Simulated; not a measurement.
# How the conductance of ZrN/AlN/HfN changes with thickness, part 4 of 7

How fast does the current through ZrN/AlN/HfN fall with each added layer? The lower electrode is ZrN rock salt(111), the upper one HfN rock salt(111); the barrier is AlN wurtzite(0001) (whole bilayers). In the first transport cell, after relaxation, the nearest pair of electrode and barrier is N–Al at 2.63 Å, at a slant, at the lower face and Hf–N at 2.12 Å, along the normal, at the upper one. All share a net of side 3.253 Å, which strains the lower electrode by +0.0 %, the upper one by +1.6 % and the barrier by +3.9 %, against typed lattice constants near PBE's. The first steps treat the bulk electrodes alone.

PBE DFT, plane waves, PAW files (the session's first sound run).

So far. Step 4 (Relaxation): The largest force component on a free atom ends at 0.019 eV/Å. At one or more of this run's solves the program warned of density in the dipole ramp over its bound, where dipole, forces and levels can be off.

### Step 5. Transmission over a wide range of energy

This step: PBE DFT, plane waves, PAW files; ballistic transmission by layer matching between semi-infinite leads.

System of this step: ZrN/AlN/HfN. The cell holds 38 atoms: 19 N, 7 Zr, 4 Al and 8 Hf. Its edges and angles: a = 3.253 Å, b = 3.253 Å, c = 62.293 Å, α = 90.0°, β = 90.0°, γ = 120.0°. Regions: left electrode, 15 atoms (8 N and 7 Zr); barrier, 8 atoms (4 N and 4 Al); right electrode, 15 atoms (8 Hf and 7 N). Vacuum lies along c.

The relaxed core is set between ideal electrode layers (this cell holds 8 atomic planes between the electrodes; where that differs from the relaxed slab, whole periods were copied in or cut out without a new relaxation), which the solver continues as semi-infinite leads. A wide energy window on a coarse mesh (12×12) shows where the Fermi level lies against the barrier's bands; the projected density of states shows how far the metals' states reach in.

Input file input.yaml:

```yaml
crystal:
  lattice:
    - [3.253, 0.0, 0.0]
    - [-1.6265, 2.8171806385, 0.0]
    - [0.0, 0.0, 62.2926916273]
  atoms:
    - { symbol: "N", position: [0.66666667, 0.33333333, 0.1123727329] }
    - { symbol: Zr, position: [0.0, 0.0, 0.1336435112] }
    - { symbol: "N", position: [0.33333333, 0.66666667, 0.1549142895] }
    - { symbol: Zr, position: [0.66666667, 0.33333333, 0.1761850678] }
    - { symbol: "N", position: [0.0, 0.0, 0.197455846] }
    - { symbol: Zr, position: [0.33333333, 0.66666667, 0.2187266243] }
    - { symbol: "N", position: [0.66666667, 0.33333333, 0.2399974026] }
    - { symbol: Zr, position: [0.0, 0.0, 0.2612681808] }
    - { symbol: "N", position: [0.33333333, 0.66666667, 0.2825389591] }
    - { symbol: Zr, position: [0.66666667, 0.33333333, 0.3038097374] }
    - { symbol: "N", position: [0.0, 0.0, 0.3250805157] }
    - { symbol: Zr, position: [0.33333333, 0.66666667, 0.3463512939] }
    - { symbol: "N", position: [0.66666667, 0.33333333, 0.3676220722] }
    - { symbol: Zr, position: [0.0, 0.0, 0.3888928505] }
    - { symbol: "N", position: [0.33333333, 0.66666667, 0.4072696871] }
    - { symbol: "N", position: [0.66666667, 0.33333333, 0.4461047291] }
    - { symbol: Al, position: [0.0, 0.0, 0.4367123173] }
    - { symbol: "N", position: [0.0, 0.0, 0.485846651] }
    - { symbol: Al, position: [0.66666667, 0.33333333, 0.4765648594] }
    - { symbol: "N", position: [0.66666667, 0.33333333, 0.5255082676] }
    - { symbol: Al, position: [0.0, 0.0, 0.5162982595] }
    - { symbol: "N", position: [0.0, 0.0, 0.5644400765] }
    - { symbol: Al, position: [0.66666667, 0.33333333, 0.5559684811] }
    - { symbol: Hf, position: [0.0, 0.0, 0.5984119982] }
    - { symbol: "N", position: [0.33333333, 0.66666667, 0.6163490082] }
    - { symbol: Hf, position: [0.66666667, 0.33333333, 0.6372165666] }
    - { symbol: "N", position: [0.0, 0.0, 0.658084125] }
    - { symbol: Hf, position: [0.33333333, 0.66666667, 0.6789516833] }
    - { symbol: "N", position: [0.66666667, 0.33333333, 0.6998192417] }
    - { symbol: Hf, position: [0.0, 0.0, 0.7206868001] }
    - { symbol: "N", position: [0.33333333, 0.66666667, 0.7415543585] }
    - { symbol: Hf, position: [0.66666667, 0.33333333, 0.7624219168] }
    - { symbol: "N", position: [0.0, 0.0, 0.7832894752] }
    - { symbol: Hf, position: [0.33333333, 0.66666667, 0.8041570336] }
    - { symbol: "N", position: [0.66666667, 0.33333333, 0.825024592] }
    - { symbol: Hf, position: [0.0, 0.0, 0.8458921503] }
    - { symbol: "N", position: [0.33333333, 0.66666667, 0.8667597087] }
    - { symbol: Hf, position: [0.66666667, 0.33333333, 0.8876272671] }
kpoints:
  mp_grid: { grid: [12, 12, 1] }
scf:
  occupations: { method: fermi_dirac, width: 0.1 }
  max_iter: 150
hamiltonian:
  xc: pbe
output:
  transmission:
    kmesh: [12, 12]
    e_range: [-2.5, 2.5]
    de: 0.1
    leads: [[6, 8], [30, 32]]
  dos: { projected: true, e_range: [-6, 5], de: 0.05 }
  write_potential: true
  write_density: true
  volumetric_format: npy
  elf: true
```

Started as:

```sh
$ dft run input.yaml --threads 4 --pin off --max-ram 12288MiB --backend cpu --events-out ev --progress --plain --runs-dir out
```

Numbers of over 12 decimals in the logs are rounded to 6 here.

What it wrote:

```text
[...]
Crystal: 38 atoms, lattice volume = 570.868 Å³
Basis set: ecut = 420 eV, 11369 PW (Γ)
Bands: 240, of which v1, the nominal top of the filled ones, is band 200 counted from 1 (199 counted from 0)
Symmetry: 6 space group operations
[...]
k-points: 19 of 144 (time reversal used)
[...]
SCF iter   1: F=—  HF=-164561.099353 eV  |F-HF|=—  |Δ(HF+E_count)|=         —  Δρ=2.41e-2  dr2=1.16e3  ethr=1.77e-3  ⟨swp⟩=7.5  Hψ=19839  notcnv=0  defer=84
[...]
SCF iter  12: F=-164557.723116 eV  HF=-164557.723117 eV  |F-HF|=6.56e-8  |Δ(HF+E_count)|=   8.61e-8  Δρ=2.85e-6  dr2=9.34e-8  ethr=2.51e-11  ⟨swp⟩=15.4  Hψ=27302  notcnv=0
SCF 1 converged in 12 iterations: F = -164557.723116 eV  dr2 = 9.34e-8
[...]
transmission: 101 of 1007 steps passed
transmission: 203 of 1007 steps passed
[...]
transmission: 1007 of 1007 steps passed
WARN: The output density's exchange-correlation potential varies sharply where the density is thin. Do not read a vacuum level from v_tot or v_xc, or from such a field of the output density. On a cell that repeats whose density bears no net charge and no dipole along the vacuum's axis use v_es (v_loc + v_h of the components); under efield.dipole_correction with no amplitude use v_es + v_field, which holds any externa [...]
SCF converged after 12 iterations
Free energy (F): -164557.723116 eV
[...]
Internal energy: -164557.315201 eV  (E = F + TS)
E sigma→0 (E₀):  -164557.519159 eV
Entropy (-TS):   -0.407915 eV (-10.735 meV/atom)
Fermi energy:    12.830564 eV
[...]
--- Band table (eV; the first three rows and the last of 19) ---
  k-point 0: bands = [... 196 lower, 12.6761, 12.6865, 12.6865, 12.7485, 12.7774, 12.7774, 12.8754, 13.0322, ... 36 higher]
  k-point 1: bands = [... 196 lower, 12.5482, 12.6655, 12.7922, 12.8187, 12.8284, 12.9141, 12.9641, 13.0079, ... 36 higher]
  k-point 2: bands = [... 196 lower, 12.4455, 12.5647, 12.6014, 13.0640, 13.0787, 13.1961, 13.2432, 13.2572, ... 36 higher]
  k-point 18: bands = [... 196 lower, 13.3517, 13.4171, 13.4972, 13.5256, 13.5318, 13.5519, 13.7120, 13.8277, ... 36 higher]
--- Transmission ---
  basis      : 85 plane waves across, 53 finite elements along
  points     : 19, standing for a mesh of 12 x 12
  energies   : 51 from -2.500000 to 2.500000 eV about the Fermi level, 0.100000 eV apart; the leads are filled to 0.000000 eV, and channels, transmission and decay are at 0.000000 eV
  crystal 0  : N1Zr1, at the sites [6, 8], period 2.6500 Å, over 18.55 Å; its Hamiltonian steps by up to 12.7 meV
    offset         : up to 0.0000 Å between an atom of the period and one for which it stands
    channels       : 1.375000e0 a spin
    conductance    : none, the energies end too early or step too widely for 300 K: set another output.transmission.e_range or a lower de, or, where they end at an eighth of basis.ecutwfc, a higher one
    slowest decay  : 0.3156 /Å at (0.3333, 0.3333)
  crystal 1  : N1Hf1, at the sites [30, 32], period 2.5998 Å, over 18.20 Å; its Hamiltonian steps by up to 36.1 meV: too much for a lead, lay more layers or, if its atoms are ordered, name the step of that order
[...]
channels       : 1.291667e0 a spin
[...]
slowest decay  : 0.2606 /Å at (0.3333, 0.3333)
  junction   : crystal 0 to crystal 1, 16.43 to 45.03 Å
    transmission   : 1.849641e-4 a spin
[...]
```

The job ended after 4 min (4 threads of Arm Neoverse V2, shared host; peak memory 4.6 GiB).

In the SCF lines HF is the Harris–Foulkes energy and dr2 the Hartree energy of the density residual, in eV; the loop may stop once dr2 is under the threshold and the program's other checks hold. Hψ counts applications of the Hamiltonian.

Numbers from this step:

```yaml
free_energy: -164557.7231 eV
fermi_energy: 12.83 eV
level_to_which_the_leads_are_filled: 0 eV from the Fermi level
transmission_at_the_fermi_level_a_spin_zone_mean: 1.85e-4
channels_of_the_lower_lead: 1.375
channels_of_the_upper_lead: 1.292
potential_step_in_the_lower_lead: 12.7 meV
potential_step_in_the_upper_lead: 36.1 meV
```

One spin. Table of transmission, zone mean by energy, zero at the Fermi level:

energy (eV), log10 transmission, zone mean and a bar from the least value:
```
    -2.50       -2.0 ########################
    -2.40       -2.4 ####################
    -2.20       -1.7 ###########################
    -2.10       -2.6 ##################
    -2.00       -3.0 ##############
    -1.80       -3.5 ##########
    -1.70       -3.7 ########
    -1.60       -3.8 ######
    -1.40       -4.0 #####
    -1.30       -4.1 ####
    -1.10       -4.3 #
    -1.00       -4.4 #
    -0.90       -4.4 
    -0.70       -4.2 ##
    -0.60       -4.1 ###
    -0.50       -4.0 ####
    -0.30       -3.9 ######
    -0.20       -3.8 ######
    -0.10       -3.7 #######
     0.00       -3.7 #######
     0.10       -3.7 ########
     0.20       -3.6 ########
     0.30       -3.6 ########
     0.50       -3.8 ######
     0.60       -3.9 ######
     0.70       -3.9 #####
     0.90       -3.9 ######
     1.00       -3.8 ######
     1.10       -3.8 ######
     1.30       -3.6 ########
     1.40       -3.6 ########
     1.60       -3.5 ##########
     1.70       -3.2 ############
     1.80       -3.0 ##############
     2.00       -3.0 ##############
     2.10       -2.7 ##################
     2.20       -2.2 ######################
     2.40       -1.7 ############################
     2.50       -1.4 ##############################
```

One spin. Table of open channels, zone mean by energy, zero at the Fermi level:

| energy (eV) | lower lead | upper lead |
| --- | --- | --- |
| -2.50 | 0.188 | 0.271 |
| -2.30 | 0.271 | 0.312 |
| -2.20 | 0.312 | 0.396 |
| -2.00 | 0.396 | 0.396 |
| -1.80 | 0.396 | 0.521 |
| -1.60 | 0.521 | 0.729 |
| -1.50 | 0.646 | 0.729 |
| -1.30 | 0.729 | 0.729 |
| -1.10 | 0.729 | 0.812 |
| -0.90 | 0.812 | 0.812 |
| -0.80 | 0.812 | 1.02 |
| -0.60 | 1.02 | 1.10 |
| -0.40 | 1.19 | 1.20 |
| -0.30 | 1.21 | 1.28 |
| -0.10 | 1.33 | 1.29 |
| 0.00 | 1.38 | 1.29 |
| 0.10 | 1.38 | 1.38 |
| 0.30 | 1.42 | 1.42 |
| 0.40 | 1.54 | 1.42 |
| 0.60 | 1.71 | 1.67 |
| 0.80 | 1.71 | 1.67 |
| 0.90 | 1.71 | 1.71 |
| 1.10 | 1.79 | 1.79 |
| 1.30 | 1.79 | 1.71 |
| 1.50 | 1.88 | 1.88 |
| 1.60 | 1.81 | 1.88 |
| 1.80 | 1.76 | 1.72 |
| 2.00 | 2.01 | 1.98 |
| 2.20 | 2.39 | 2.19 |
| 2.30 | 2.35 | 2.27 |
| 2.50 | 2.60 | 2.52 |

Transmission over k1 and k2. At 0.0000 eV from the Fermi level.

Ten even steps from '0' (0.00 × 1e-3) to '9' (2.37 × 1e-3):
```
010000100110
004000400101
000100100011
000000000000
000001100000
014101910141
000000110000
000000000000
011000100100
010100400040
001100100001
000000000000
```
Columns: k1 (b1) from -0.5 to 0.417; rows upwards: k2 (b2) from -0.5 to 0.417.

Open channels of the lower lead over k1 and k2. At 0.0000 eV from the Fermi level.

Ten even steps from '0' (0.00) to '9' (3.00):
```
333663333333
333363333303
663366336633
366636366633
333669966333
333339993333
333366996633
333666363666
633663366336
330333336333
333333336633
333633333633
```
Columns: k1 (b1) from -0.5 to 0.417; rows upwards: k2 (b2) from -0.5 to 0.417.

Open channels of the upper lead over k1 and k2. At 0.0000 eV from the Fermi level.

Values, 12 rows by 12 columns:
```
1.00 1.00 1.00 2.00 2.00 1.00 1.00 1.00 1.00 1.00 1.00 1.00
1.00 1.00 1.00 1.00 2.00 1.00 1.00 1.00 1.00 1.00 0.00 1.00
2.00 2.00 1.00 1.00 2.00 2.00 1.00 1.00 2.00 2.00 1.00 1.00
1.00 2.00 2.00 2.00 1.00 1.00 1.00 2.00 2.00 2.00 1.00 1.00
1.00 1.00 1.00 2.00 1.00 2.00 2.00 1.00 2.00 1.00 1.00 1.00
1.00 1.00 1.00 1.00 1.00 2.00 3.00 2.00 1.00 1.00 1.00 1.00
1.00 1.00 1.00 1.00 2.00 1.00 2.00 2.00 1.00 2.00 1.00 1.00
1.00 1.00 1.00 2.00 2.00 2.00 1.00 1.00 1.00 2.00 2.00 2.00
2.00 1.00 1.00 2.00 2.00 1.00 1.00 2.00 2.00 1.00 1.00 2.00
1.00 1.00 0.00 1.00 1.00 1.00 1.00 1.00 2.00 1.00 1.00 1.00
1.00 1.00 1.00 1.00 1.00 1.00 1.00 1.00 2.00 2.00 1.00 1.00
1.00 1.00 1.00 2.00 1.00 1.00 1.00 1.00 1.00 2.00 1.00 1.00
```
Columns: k1 (b1) from -0.5 to 0.417; rows upwards: k2 (b2) from -0.5 to 0.417.

Projected DOS an atom over height of the atomic layer and energy from the Fermi level. Layers: N Zr N Zr N Zr N Zr N Zr N Zr N Zr N Al N Al N Al N Al N Hf N Hf N Hf N Hf N Hf N Hf N Hf N Hf; projections on atoms miss part of the total, and the computed bands can run out at the top of the range; a column is the mean of 3 neighbouring layers, the last of those left over.

Ten even steps from '0' (0.01 states/eV) to '9' (1.93 states/eV), each cell a mean:
```
0000000000000
1324201113131
1424201224243
2636300235364
1536200124243
1324200123233
1312100112123
0212100112123
0212100112122
1212100211113
7111000111114
3101000101013
2100000000012
3000100000011
1000533000000
0000336100000
0010225200000
2221113200100
5343413322322
3697612232334
2676412287867
1222232275754
```
Columns: height of the atomic layer (Å) from 8.33 to 54.6 (not evenly spaced); rows upwards: energy from the Fermi level (eV) from -6 to 5.

Electrostatic potential energy in the ca plane at fractional y = 0.000, with atoms of Zr and N and Al and Hf within 0.2 Å of it. With pseudopotentials it is smooth inside the atoms' cores, unlike the true potential.

Ten even steps from '0' (-46 eV) to '9' (15 eV), each cell a mean:
```
99996116999998610016898678779999413777876899
99898778989999853368999777789999878987777999
88789999878899988889999999999998899999899999
87678998767899999999999999999988889999999999
87778998777899998999999999999998899999999999
98889999888999876679999888899999999998788999
99998447999999730037998777789999646887777899
99995004999998500016897688779998201777886899
```
Columns run along c (16.0 Å, from fractional 0.29 to 0.55 of the cell; values clipped at the 3rd and 97th percentile), rows up along a (3.3 Å). Atoms in or near the plane, at fractional coordinates: N at (0.33, 0.00), Zr at (0.39, 0.00), Al at (0.44, 0.00), N at (0.49, 0.00), Al at (0.52, 0.00).

ELF in the ca plane at fractional y = 0.000, with atoms of Zr and N and Al and Hf within 0.2 Å of it. It is the smooth field of the valence electrons, not physical close to the nuclei.

Ten even steps from '0' (0.02) to '9' (0.86), each cell a mean:
```
10269659950001104885783699961122488579521211
31159998631354212799871267522211148886211221
53136764213787421467531112135311113541111254
64211221014787631122211222356312311111221367
64213442114787531244321111246312211221221266
42148986422676312688751134213311125763111243
21169889840023113898882489831221268888411221
10278328950000014872693799972122487259622212
```
Columns run along c (16.0 Å, from fractional 0.45 to 0.71 of the cell), rows up along a (3.3 Å). Atoms in or near the plane, at fractional coordinates: N at (0.49, 0.00), Al at (0.52, 0.00), N at (0.56, 0.00), Hf at (0.60, 0.00), N at (0.66, 0.00).

Valence density in the ca plane at fractional y = 0.000, with atoms of Zr and N and Al and Hf within 0.2 Å of it. It is the smooth field of the valence electrons, not physical close to the nuclei.

Ten steps, logarithmic in the rise over the least value, from '0' (0 e/Å³) to '9' (30 e/Å³), each cell a mean:
```
00013554210000000245432589841000124543100001
00012332100000000123211256421000112332100001
10001110000111000011100011111111111111111111
10000000000111100000000000111112210001222111
10000000000111100000000001111112211011221111
00001221000111000112110133211111111221111111
00012443110000000234321477631000123442100001
00013554210000001245532699851000124553100002
```
Columns run along c (16.0 Å, from fractional 0.45 to 0.71 of the cell), rows up along a (3.3 Å). Atoms in or near the plane, at fractional coordinates: N at (0.49, 0.00), Al at (0.52, 0.00), N at (0.56, 0.00), Hf at (0.60, 0.00), N at (0.66, 0.00).

At the Fermi level the transmission is 1.8e-4, as a zone mean for one spin on this coarse mesh. At the Fermi level the layers of this cell's barrier hold from 0.0041 to 0.26 states an eV and atom. In the worse lead the potential repeats within 36 meV, which the program flags as too much for a lead, so G carries that doubt.

(Part 4 of 7 ends here.)

[Logs are printed without paths, hosts, clocks, repeated set-up lines and the standing remarks that a program may print on its own settings, such as how far it seeks lower states.]

[Hosts, paths, dates, database ids (printed as entryN), source tags and the programs' standing remarks are cut or masked in the printed files.]
